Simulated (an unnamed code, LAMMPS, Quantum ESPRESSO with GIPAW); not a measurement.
# 29Si and 17O NMR of a model of silicate glass, part 2 of 3

LAMMPS, the unnamed code and Quantum ESPRESSO with GIPAW; PBE.

So far: Melt and quench; Relaxation by DFT.

### Step 3. Field gradients

Nuclei with spin above ½ feel the field gradient, which sets the width and offset of their lines. It is a ground-state property, so one SCF run gives it.

This step: DFT, PBE, plane waves, PAW, scalar-relativistic, field gradients; PAW set soft_1, on the relaxed atoms.

Input file input.yaml:

```yaml
crystal:
  lattice:
    - [8.61516055, -0.2220088, 0.41455674]
    - [-0.2220088, 7.08033129, -0.27540884]
    - [0.41455674, -0.27540884, 8.71342577]
  atoms:
    - { symbol: Si, position: [0.02014465, 0.06954795, 0.11931783] }
    - { symbol: Si, position: [0.12659212, 0.52803283, 0.5869268] }
[... 22 atom lines left out ...]
    - { symbol: O, position: [0.77838206, 0.66605282, 0.92288648] }
    - { symbol: O, position: [0.55191117, 0.55226404, 0.44843238] }
    - { symbol: O, position: [0.14605846, 0.61646974, 0.42127343] }
    - { symbol: O, position: [0.86237677, 0.01583908, 0.23147678] }
    - { symbol: O, position: [0.0472586, 0.31740995, 0.59613402] }
    - { symbol: O, position: [0.4531034, 0.20788816, 0.5585621] }
  symmetry: { detect: false }
kpoints:
  mp_grid: { grid: [2, 2, 2] }
scf:
  occupations: { method: fixed }
hamiltonian:
  xc: pbe
  pseudopotentials: { kind: paw, frozen_core: stored, paw: { folder: soft_1 } }
output:
  forces: true
  stress: true
  efg: { quadrupole_moments_barn: { K: 0.0603, O: -0.02558 } }
  write_density: true
  write_potential: true
  elf: true
  volumetric_format: npy
```

On the command line:

```
$ dft run input.yaml --threads 4 --pin off --max-ram 14336MiB --backend cpu --events-out ev --progress --plain --runs-dir out
```

The log of the run:

```text
[... set-up, SCF cycles and energies left out ...]
--- PAW observables at the nuclei: V_zz in 10²¹ V/m², potentials from the cell's mean, atoms counted from 1 ---
  atom   1  Si V_zz =    +5.068516   η = 0.0376   by run symmetry: not_imposed
            electrostatic potential = -1356.502094 V   contact ρ = none
  atom   2  Si V_zz =    -4.953921   η = 0.5643   by run symmetry: not_imposed
            electrostatic potential = -1355.926211 V   contact ρ = none
  atom   3  Si V_zz =    -3.294014   η = 0.1181   by run symmetry: not_imposed
            electrostatic potential = -1355.184414 V   contact ρ = none
  atom   4  Si V_zz =    -3.934385   η = 0.7664   by run symmetry: not_imposed
            electrostatic potential = -1355.945022 V   contact ρ = none
  atom   5  Si V_zz =    -4.572808   η = 0.7327   by run symmetry: not_imposed
            electrostatic potential = -1355.887571 V   contact ρ = none
  atom   6  K  V_zz =    +0.981077   η = 0.2843   by run symmetry: not_imposed   C_q = +1.4305 MHz
            electrostatic potential = -2063.789146 V   contact ρ = none
  atom   7  K  V_zz =    +4.313583   η = 0.5627   by run symmetry: not_imposed   C_q = +6.2894 MHz
            electrostatic potential = -2063.872081 V   contact ρ = none
  atom   8  K  V_zz =    +5.614610   η = 0.3018   by run symmetry: not_imposed   C_q = +8.1864 MHz
            electrostatic potential = -2063.998404 V   contact ρ = none
  atom   9  K  V_zz =    -2.220236   η = 0.6744   by run symmetry: not_imposed   C_q = -3.2372 MHz
            electrostatic potential = -2064.624956 V   contact ρ = none
  atom  10  K  V_zz =    -2.584552   η = 0.8894   by run symmetry: not_imposed   C_q = -3.7684 MHz
            electrostatic potential = -2064.434897 V   contact ρ = none
  atom  11  K  V_zz =    +3.610343   η = 0.4314   by run symmetry: not_imposed   C_q = +5.2641 MHz
            electrostatic potential = -2064.087535 V   contact ρ = none
  atom  12  K  V_zz =    +3.957735   η = 0.4406   by run symmetry: not_imposed   C_q = +5.7706 MHz
            electrostatic potential = -2064.766908 V   contact ρ = none
  atom  13  K  V_zz =    +1.717461   η = 0.8708   by run symmetry: not_imposed   C_q = +2.5041 MHz
            electrostatic potential = -2064.301587 V   contact ρ = none
  atom  14  K  V_zz =    -4.388036   η = 0.1916   by run symmetry: not_imposed   C_q = -6.3980 MHz
            electrostatic potential = -2063.815892 V   contact ρ = none
  atom  15  K  V_zz =    +2.011005   η = 0.4943   by run symmetry: not_imposed   C_q = +2.9321 MHz
            electrostatic potential = -2064.296386 V   contact ρ = none
  atom  16  O  V_zz =    +4.866213   η = 0.4117   by run symmetry: not_imposed   C_q = -3.0099 MHz
            electrostatic potential = -620.550062 V   contact ρ = none
  atom  17  O  V_zz =    +4.493819   η = 0.2944   by run symmetry: not_imposed   C_q = -2.7795 MHz
            electrostatic potential = -620.730994 V   contact ρ = none
  atom  18  O  V_zz =    +9.010918   η = 0.1475   by run symmetry: not_imposed   C_q = -5.5734 MHz
            electrostatic potential = -619.424333 V   contact ρ = none
  atom  19  O  V_zz =    +4.802583   η = 0.1657   by run symmetry: not_imposed   C_q = -2.9705 MHz
            electrostatic potential = -621.127931 V   contact ρ = none
  atom  20  O  V_zz =    +9.884891   η = 0.0411   by run symmetry: not_imposed   C_q = -6.1140 MHz
            electrostatic potential = -619.119377 V   contact ρ = none
  atom  21  O  V_zz =    +4.958538   η = 0.1518   by run symmetry: not_imposed   C_q = -3.0670 MHz
            electrostatic potential = -621.027826 V   contact ρ = none
  atom  22  O  V_zz =    +4.167681   η = 0.3149   by run symmetry: not_imposed   C_q = -2.5778 MHz
            electrostatic potential = -620.750519 V   contact ρ = none
  atom  23  O  V_zz =    +9.123524   η = 0.2895   by run symmetry: not_imposed   C_q = -5.6431 MHz
            electrostatic potential = -619.458420 V   contact ρ = none
  atom  24  O  V_zz =    +7.949499   η = 0.4297   by run symmetry: not_imposed   C_q = -4.9169 MHz
            electrostatic potential = -619.415754 V   contact ρ = none
  atom  25  O  V_zz =    +8.640762   η = 0.2992   by run symmetry: not_imposed   C_q = -5.3445 MHz
            electrostatic potential = -619.178089 V   contact ρ = none
  atom  26  O  V_zz =    +4.780777   η = 0.2397   by run symmetry: not_imposed   C_q = -2.9570 MHz
            electrostatic potential = -620.822914 V   contact ρ = none
  atom  27  O  V_zz =    +4.546133   η = 0.2194   by run symmetry: not_imposed   C_q = -2.8119 MHz
            electrostatic potential = -620.917009 V   contact ρ = none
  atom  28  O  V_zz =    +5.147191   η = 0.0406   by run symmetry: not_imposed   C_q = -3.1836 MHz
            electrostatic potential = -620.955679 V   contact ρ = none
  atom  29  O  V_zz =    +4.411942   η = 0.1014   by run symmetry: not_imposed   C_q = -2.7289 MHz
            electrostatic potential = -620.918234 V   contact ρ = none
  atom  30  O  V_zz =    +5.001335   η = 0.0750   by run symmetry: not_imposed   C_q = -3.0934 MHz
            electrostatic potential = -620.701230 V   contact ρ = none
--- Band table (eV; the first three rows and the last of 8) ---
[...]
```

Elapsed: 13 s, on 4 threads of Arm Neoverse V2, shared host; peak memory 1.7 GiB; 52 s of CPU time.

The largest coupling is 8.2 MHz, on K8 (K[6]).

### Step 4. Ground state in pw.x

gipaw.x reads the ground state of pw.x, so the SCF is repeated there with files that carry the core reconstruction and a tight threshold. One k-point at (¼, ¼, ¼) stands for the zone, which converges faster than Γ at the same cost.

A patched development version of Quantum ESPRESSO. The PAW files were made with ld1.x from the pslibrary 1.0.0 recipes, with GIPAW reconstruction switched on.

Input file scf.in:

```
&control
  calculation = 'scf'
  prefix = 'x'
  outdir = './tmp/'
  pseudo_dir = './'
/
&system
  ibrav = 0
  nat = 30
  ntyp = 3
  ecutwfc = 50
  ecutrho = 330
  nbnd = 100
  nosym = .true.
/
&electrons
  conv_thr = 1.0d-09
  mixing_beta = 0.7
  electron_maxstep = 100
/
ATOMIC_SPECIES
  Si 28.085 Si.pbe-n-kjpaw_psl.1.0.0-gipaw.UPF
  K 39.098 K.pbe-spn-kjpaw_psl.1.0.0-gipaw.UPF
  O 15.999 O.pbe-n-kjpaw_psl.1.0.0-gipaw.UPF
CELL_PARAMETERS angstrom
  8.61516055 -0.22200880 0.41455674
  -0.22200880 7.08033129 -0.27540884
  0.41455674 -0.27540884 8.71342577
ATOMIC_POSITIONS crystal
  Si 0.02014465 0.06954795 0.11931783
  Si 0.12659212 0.52803283 0.58692680
  Si 0.89717299 0.81219582 0.81773905
  Si 0.47262656 0.43617085 0.59156506
  Si 0.58808502 0.57697145 0.92428884
  K 0.81355410 0.60800768 0.23301772
  K 0.39006346 0.78679900 0.28714040
  K 0.63363585 0.05752951 0.05674633
  K 0.86305462 0.30407258 0.84235680
  K 0.31042992 0.32355014 0.26477225
  K 0.77552028 0.24314090 0.47028903
  K 1.04451274 -0.04182593 0.47103365
  K 0.18246346 0.65217552 -0.00944102
  K 0.23986264 0.18263422 0.81430490
  K 0.52721189 0.86966453 0.65833340
  O 0.81037365 0.94413638 0.71594950
  O 0.47726628 0.75254313 0.96445894
  O -0.00040306 0.94170031 0.94208146
  O 0.17827080 0.99229031 0.17693188
  O 0.02956917 0.67806704 0.71958923
  O 0.04253421 0.29091091 0.07368061
  O 0.57027890 0.40986044 0.04172821
  O 0.58188092 0.48375603 0.74208806
  O 0.30125639 0.52948360 0.66326088
  O 0.77838206 0.66605282 0.92288648
  O 0.55191117 0.55226404 0.44843238
  O 0.14605846 0.61646974 0.42127343
  O 0.86237677 0.01583908 0.23147678
  O 0.04725860 0.31740995 0.59613402
  O 0.45310340 0.20788816 0.55856210
K_POINTS crystal
  1
  0.25 0.25 0.25 1
```

On the command line:

```
$ mpirun -np 4 pw.x -in scf.in > scf.out
```

The log of the run:

```text
bravais-lattice index     =            0
     lattice parameter (alat)  =      16.3045  a.u.
     unit-cell volume          =    3571.5842 (a.u.)^3
     number of atoms/cell      =           30
     number of atomic types    =            3
     number of electrons       =       200.00
     number of Kohn-Sham states=          100
     kinetic-energy cutoff     =      50.0000  Ry
     charge density cutoff     =     330.0000  Ry
     scf convergence threshold =      1.0E-09
     mixing beta               =       0.7000
     number of iterations used =            8  plain     mixing
     Exchange-correlation= SLA-PW-PBX-PBC
                           (   1   4   3   4   0   0   0)
[...]
Si                4.00    28.08500     Si( 1.00)
     K                 9.00    39.09800     K ( 1.00)
     O                 6.00    15.99900     O ( 1.00)

     No symmetry found
[...]
number of k points=     1
[...]
Dense  grid:   361531 G-vectors     FFT dimensions: (  96,  80,  96)

     Smooth grid:   170565 G-vectors     FFT dimensions: (  75,  64,  75)

     Check: negative core charge=   -0.000003

     Initial potential from superposition of free atoms

     starting charge     199.8089, renormalised to     200.0000
     Starting wfcs are  160 randomized atomic wfcs

     Self-consistent Calculation

     iteration #  1     ecut=    50.00 Ry     beta= 0.70
     Davidson diagonalization with overlap
     ethr =  1.00E-02,  avg # of iterations =  2.0

     total energy              =   -1985.44173994 Ry
     estimated scf accuracy    <       9.26515973 Ry

     iteration #  2     ecut=    50.00 Ry     beta= 0.70
     Davidson diagonalization with overlap
     ethr =  4.63E-03,  avg # of iterations =  6.0

     total energy              =   -1989.28232602 Ry
     estimated scf accuracy    <      12.83663300 Ry

     iteration #  3     ecut=    50.00 Ry     beta= 0.70
     Davidson diagonalization with overlap
     ethr =  4.63E-03,  avg # of iterations = 10.0

     total energy              =   -1990.82921883 Ry
     estimated scf accuracy    <       0.88032562 Ry

     iteration #  4     ecut=    50.00 Ry     beta= 0.70
     Davidson diagonalization with overlap
     ethr =  4.40E-04,  avg # of iterations =  5.0

     total energy              =   -1991.47153666 Ry
     estimated scf accuracy    <       0.08923908 Ry

     iteration #  5     ecut=    50.00 Ry     beta= 0.70
     Davidson diagonalization with overlap
     ethr =  4.46E-05,  avg # of iterations =  5.0

     total energy              =   -1991.49577860 Ry
     estimated scf accuracy    <       0.02562172 Ry

     iteration #  6     ecut=    50.00 Ry     beta= 0.70
     Davidson diagonalization with overlap
     ethr =  1.28E-05,  avg # of iterations =  6.0

     total energy              =   -1991.49919249 Ry
     estimated scf accuracy    <       0.00548390 Ry

[...]
total energy              =   -1991.50133816 Ry
[...]
iteration # 22     ecut=    50.00 Ry     beta= 0.70
     Davidson diagonalization with overlap
     ethr =  2.83E-12,  avg # of iterations =  6.0

     total energy              =   -1991.50133816 Ry
     estimated scf accuracy    <          8.6E-09 Ry

     iteration # 23     ecut=    50.00 Ry     beta= 0.70
     Davidson diagonalization with overlap
     ethr =  2.83E-12,  avg # of iterations =  1.0

     total energy              =   -1991.50133816 Ry
     estimated scf accuracy    <          6.9E-09 Ry

     iteration # 24     ecut=    50.00 Ry     beta= 0.70
     Davidson diagonalization with overlap
     ethr =  2.83E-12,  avg # of iterations =  6.0

     End of self-consistent calculation
     [one-electron energies left out]

!    total energy              =   -1991.50133816 Ry
     total all-electron energy =    -17203.321059 Ry
     estimated scf accuracy    <          3.8E-10 Ry

     The total energy is the sum of the following terms:
     one-electron contribution =    -457.83349935 Ry
     hartree contribution      =     329.92654680 Ry
     xc contribution           =    -258.14391883 Ry
     ewald contribution        =    -729.73860820 Ry
     one-center paw contrib.   =    -875.71185859 Ry

     convergence has been achieved in  24 iterations
[...]
JOB DONE.
```

### Step 5. Magnetic response

Linear response to a magnetic field of long wavelength gives the induced current, and from it the shielding tensor of every atom at once.

Input file nmr.in:

```
&inputgipaw
  job = 'nmr'
  prefix = 'x'
  tmp_dir = './tmp/'
  restart_mode = 'from_scratch'
  verbosity = 'low'
  q_gipaw = 0.01
  spline_ps = .true.
  conv_threshold = 1.0d-12
  use_nmr_macroscopic_shape = .false.
  pawproj(1) = .true.
  pawproj(2) = .true.
  pawproj(3) = .true.
/
```

On the command line:

```
$ mpirun -np 4 gipaw.x -in nmr.in > nmr.out
```

The log of the run:

```text
[banner, memory and clock lines left out]
[a note of our patched build left out]

     Parallelizing q-star over 1 images

     IMPORTANT: XC functional enforced from input :
     Exchange-correlation= PBE
                           (   1   4   3   4   0   0   0)
     Any further DFT definition will be discarded
     Please, verify this is what you really want

     Check: negative core charge=   -0.000003
[...]
projs nearly linearly dependent: l=0  n1,n2= 1, 2  s=  0.99585241
[...]
alpha_pv=     58.2152 eV

     spline_ps is .false., expect some extrapolation errors

     q-space interpolation up to    60.00 Rydberg

     GIPAW job: nmr
     NMR macroscopic correction: no
[...]
Computing the magnetic susceptibility     isolve=0    ethr=  0.1000E-11
     Starting from scratch
     k-point #    1 of     1      pool #  1

     End of magnetic susceptibility calculation

     f-sum rule (1st term):
          -200.0971          0.1336          0.1229
             0.1315       -199.9749          0.1611
             0.1227          0.1617       -200.0132

     f-sum rule (2nd term):
            -3.4173         -0.0005         -0.0011
            -0.0005         -3.4234          0.0008
            -0.0013          0.0008         -3.4158

     f-sum rule (should be  -203.4663):
          -203.5144          0.1331          0.1219
             0.1310       -203.3983          0.1619
             0.1214          0.1625       -203.4290

[... susceptibilities left out ...]
     Contributions to the NMR chemical shifts: -------------------------------

     Macroscopic shape contribution in ppm:                    0.00
             0.0000          0.0000          0.0000
             0.0000          0.0000          0.0000
             0.0000          0.0000          0.0000

     Core contribution in ppm:

     Atom  1  Si  pos: (  0.024058  0.052746  0.119247)  core sigma:         837.79
     Atom  2  Si  pos: (  0.141018  0.411324  0.581966)  core sigma:         837.79
     Atom  3  Si  pos: (  0.914231  0.617319  0.843019)  core sigma:         837.79
     Atom  4  Si  pos: (  0.489124  0.326888  0.606209)  core sigma:         837.79
     Atom  5  Si  pos: (  0.616775  0.428841  0.943281)  core sigma:         837.79
     Atom  6  K   pos: (  0.807896  0.470574  0.255007)  core sigma:        1193.41
     Atom  7  K   pos: (  0.383035  0.626464  0.283611)  core sigma:        1193.41
     Atom  8  K   pos: (  0.633940  0.029094  0.085917)  core sigma:        1193.41
     Atom  9  K   pos: (  0.894421  0.200433  0.882460)  core sigma:        1193.41
     Atom 10  K   pos: (  0.314365  0.249074  0.271982)  core sigma:        1193.41
[...]
Atom 15  K   pos: (  0.535682  0.679087  0.662424)  core sigma:        1193.41
     Atom 16  O   pos: (  0.819275  0.731076  0.731839)  core sigma:         271.07
     Atom 17  O   pos: (  0.503533  0.574488  0.972920)  core sigma:         271.07
     Atom 18  O   pos: (  0.020631  0.742721  0.921332)  core sigma:         271.07
     Atom 19  O   pos: (  0.160974  0.804062  0.155575)  core sigma:         271.07
     Atom 20  O   pos: (  0.046652  0.532708  0.706492)  core sigma:         271.07
[...]
Atom 30  O   pos: (  0.473918  0.141110  0.579228)  core sigma:         271.07

     Bare contribution in ppm:

     Atom  1  Si  pos: (  0.024058  0.052746  0.119247)  bare sigma:         -27.66
[...]
Atom  2  Si  pos: (  0.141018  0.411324  0.581966)  bare sigma:         -27.32
[...]
Atom  3  Si  pos: (  0.914231  0.617319  0.843019)  bare sigma:         -27.18
[...]
Atom  4  Si  pos: (  0.489124  0.326888  0.606209)  bare sigma:         -27.41
[...]
Atom  5  Si  pos: (  0.616775  0.428841  0.943281)  bare sigma:         -27.35
[...]
Si      5    anisotropy:    127.92    eta:    0.6028
[...]
Atom  6  K   pos: (  0.807896  0.470574  0.255007)  Total sigma:        1202.93
[...]
K       6    anisotropy:    -19.56    eta:    0.2119
[...]
Atom  7  K   pos: (  0.383035  0.626464  0.283611)  Total sigma:        1171.28
[...]
K       7    anisotropy:    -62.43    eta:    0.3421
[...]
Atom  8  K   pos: (  0.633940  0.029094  0.085917)  Total sigma:        1146.51
[...]
K       8    anisotropy:    -99.22    eta:    0.1737
[...]
Atom  9  K   pos: (  0.894421  0.200433  0.882460)  Total sigma:        1126.50
[...]
K       9    anisotropy:    -49.94    eta:    0.3319
[...]
Atom 10  K   pos: (  0.314365  0.249074  0.271982)  Total sigma:        1157.36
[...]
K      10    anisotropy:    -41.10    eta:    0.4850
[...]
Atom 11  K   pos: (  0.790708  0.164560  0.504447)  Total sigma:        1155.54
[...]
K      11    anisotropy:    -82.06    eta:    0.7637
[...]
Atom 12  K   pos: (  1.066669 -0.076236  0.527220)  Total sigma:        1140.63
[...]
K      12    anisotropy:    -43.48    eta:    0.8710
[...]
Atom 13  K   pos: (  0.164957  0.530797 -0.021585)  Total sigma:        1165.42
[...]
K      13    anisotropy:     56.34    eta:    0.7404
[...]
Atom 14  K   pos: (  0.273932  0.117709  0.828064)  Total sigma:        1179.06
[...]
K      14    anisotropy:     87.69    eta:    0.3904
[...]
Atom 15  K   pos: (  0.535682  0.679087  0.662424)  Total sigma:        1156.32
[...]
K      15    anisotropy:     41.79    eta:    0.8087
[...]
Atom 16  O   pos: (  0.819275  0.731076  0.731839)  Total sigma:         154.02
[...]
O      16    anisotropy:     40.07    eta:    0.7555
[...]
Atom 17  O   pos: (  0.503533  0.574488  0.972920)  Total sigma:         131.93
[...]
O      17    anisotropy:    -31.11    eta:    0.9928
[...]
Atom 18  O   pos: (  0.020631  0.742721  0.921332)  Total sigma:         165.87
[...]
O      18    anisotropy:     33.50    eta:    0.4482
[...]
Atom 19  O   pos: (  0.160974  0.804062  0.155575)  Total sigma:         124.01
[...]
O      19    anisotropy:    -50.85    eta:    0.6938
[...]
Atom 20  O   pos: (  0.046652  0.532708  0.706492)  Total sigma:         182.36
[...]
O      20    anisotropy:     62.22    eta:    0.3063
[...]
Atom 21  O   pos: (  0.038526  0.235282  0.067168)  Total sigma:         137.86
[...]
O      21    anisotropy:     55.42    eta:    0.7848
[...]
Atom 22  O   pos: (  0.560890  0.320335  0.056459)  Total sigma:         152.38
[...]
O      22    anisotropy:     76.42    eta:    0.6245
[...]
Atom 23  O   pos: (  0.604224  0.358321  0.761953)  Total sigma:         175.92
[...]
O      23    anisotropy:     65.91    eta:    0.0891
[...]
Atom 24  O   pos: (  0.319053  0.405584  0.667402)  Total sigma:         156.98
[...]
O      24    anisotropy:     44.16    eta:    0.5977
[...]
Atom 25  O   pos: (  0.804429  0.497091  0.948164)  Total sigma:         168.63
[...]
O      25    anisotropy:     43.22    eta:    0.8703
[...]
Atom 26  O   pos: (  0.558427  0.424686  0.461763)  Total sigma:         151.99
[...]
O      26    anisotropy:    -59.10    eta:    0.7909
[...]
Atom 27  O   pos: (  0.150220  0.488684  0.412785)  Total sigma:         141.67
[...]
O      27    anisotropy:    -56.79    eta:    0.6852
[...]
Atom 28  O   pos: (  0.871809 -0.016581  0.274699)  Total sigma:         129.30
[...]
O      28    anisotropy:    -15.47    eta:    0.3316
[...]
Atom 29  O   pos: (  0.067664  0.240229  0.594176)  Total sigma:         137.86
[...]
Atom 30  O   pos: (  0.473918  0.141110  0.579228)  Total sigma:         152.71
[...]
O      30    anisotropy:     53.72    eta:    0.9779
[...]
```

This build of gipaw.x prints that it isn't audited and that its numbers are no references by themselves.

The f-sum rule, a check on cutoff and mesh, is missed by at most 0.068 electrons on its diagonal, or 0.002 an atom. Its off-diagonal terms don't vanish on a single k-point.

(Continued in part 3 of 3.)

[Banner, clock, file and message-heading lines were taken out of the pw.x and gipaw.x logs.]

[Logs are printed without paths, hosts, clocks, repeated set-up lines and the standing remarks that a program may print on its own settings, such as how far it seeks lower states.]

[Hosts, paths, dates, database ids (printed as entryN), source tags and the programs' standing remarks are cut or masked in the printed files.]

[Where a shifted k mesh is named, it is that of the shielding runs; field gradients and relaxations by the unnamed code can have run on the unshifted mesh.]

[This study's Quantum ESPRESSO runs used a patched development version (8.0dev).]
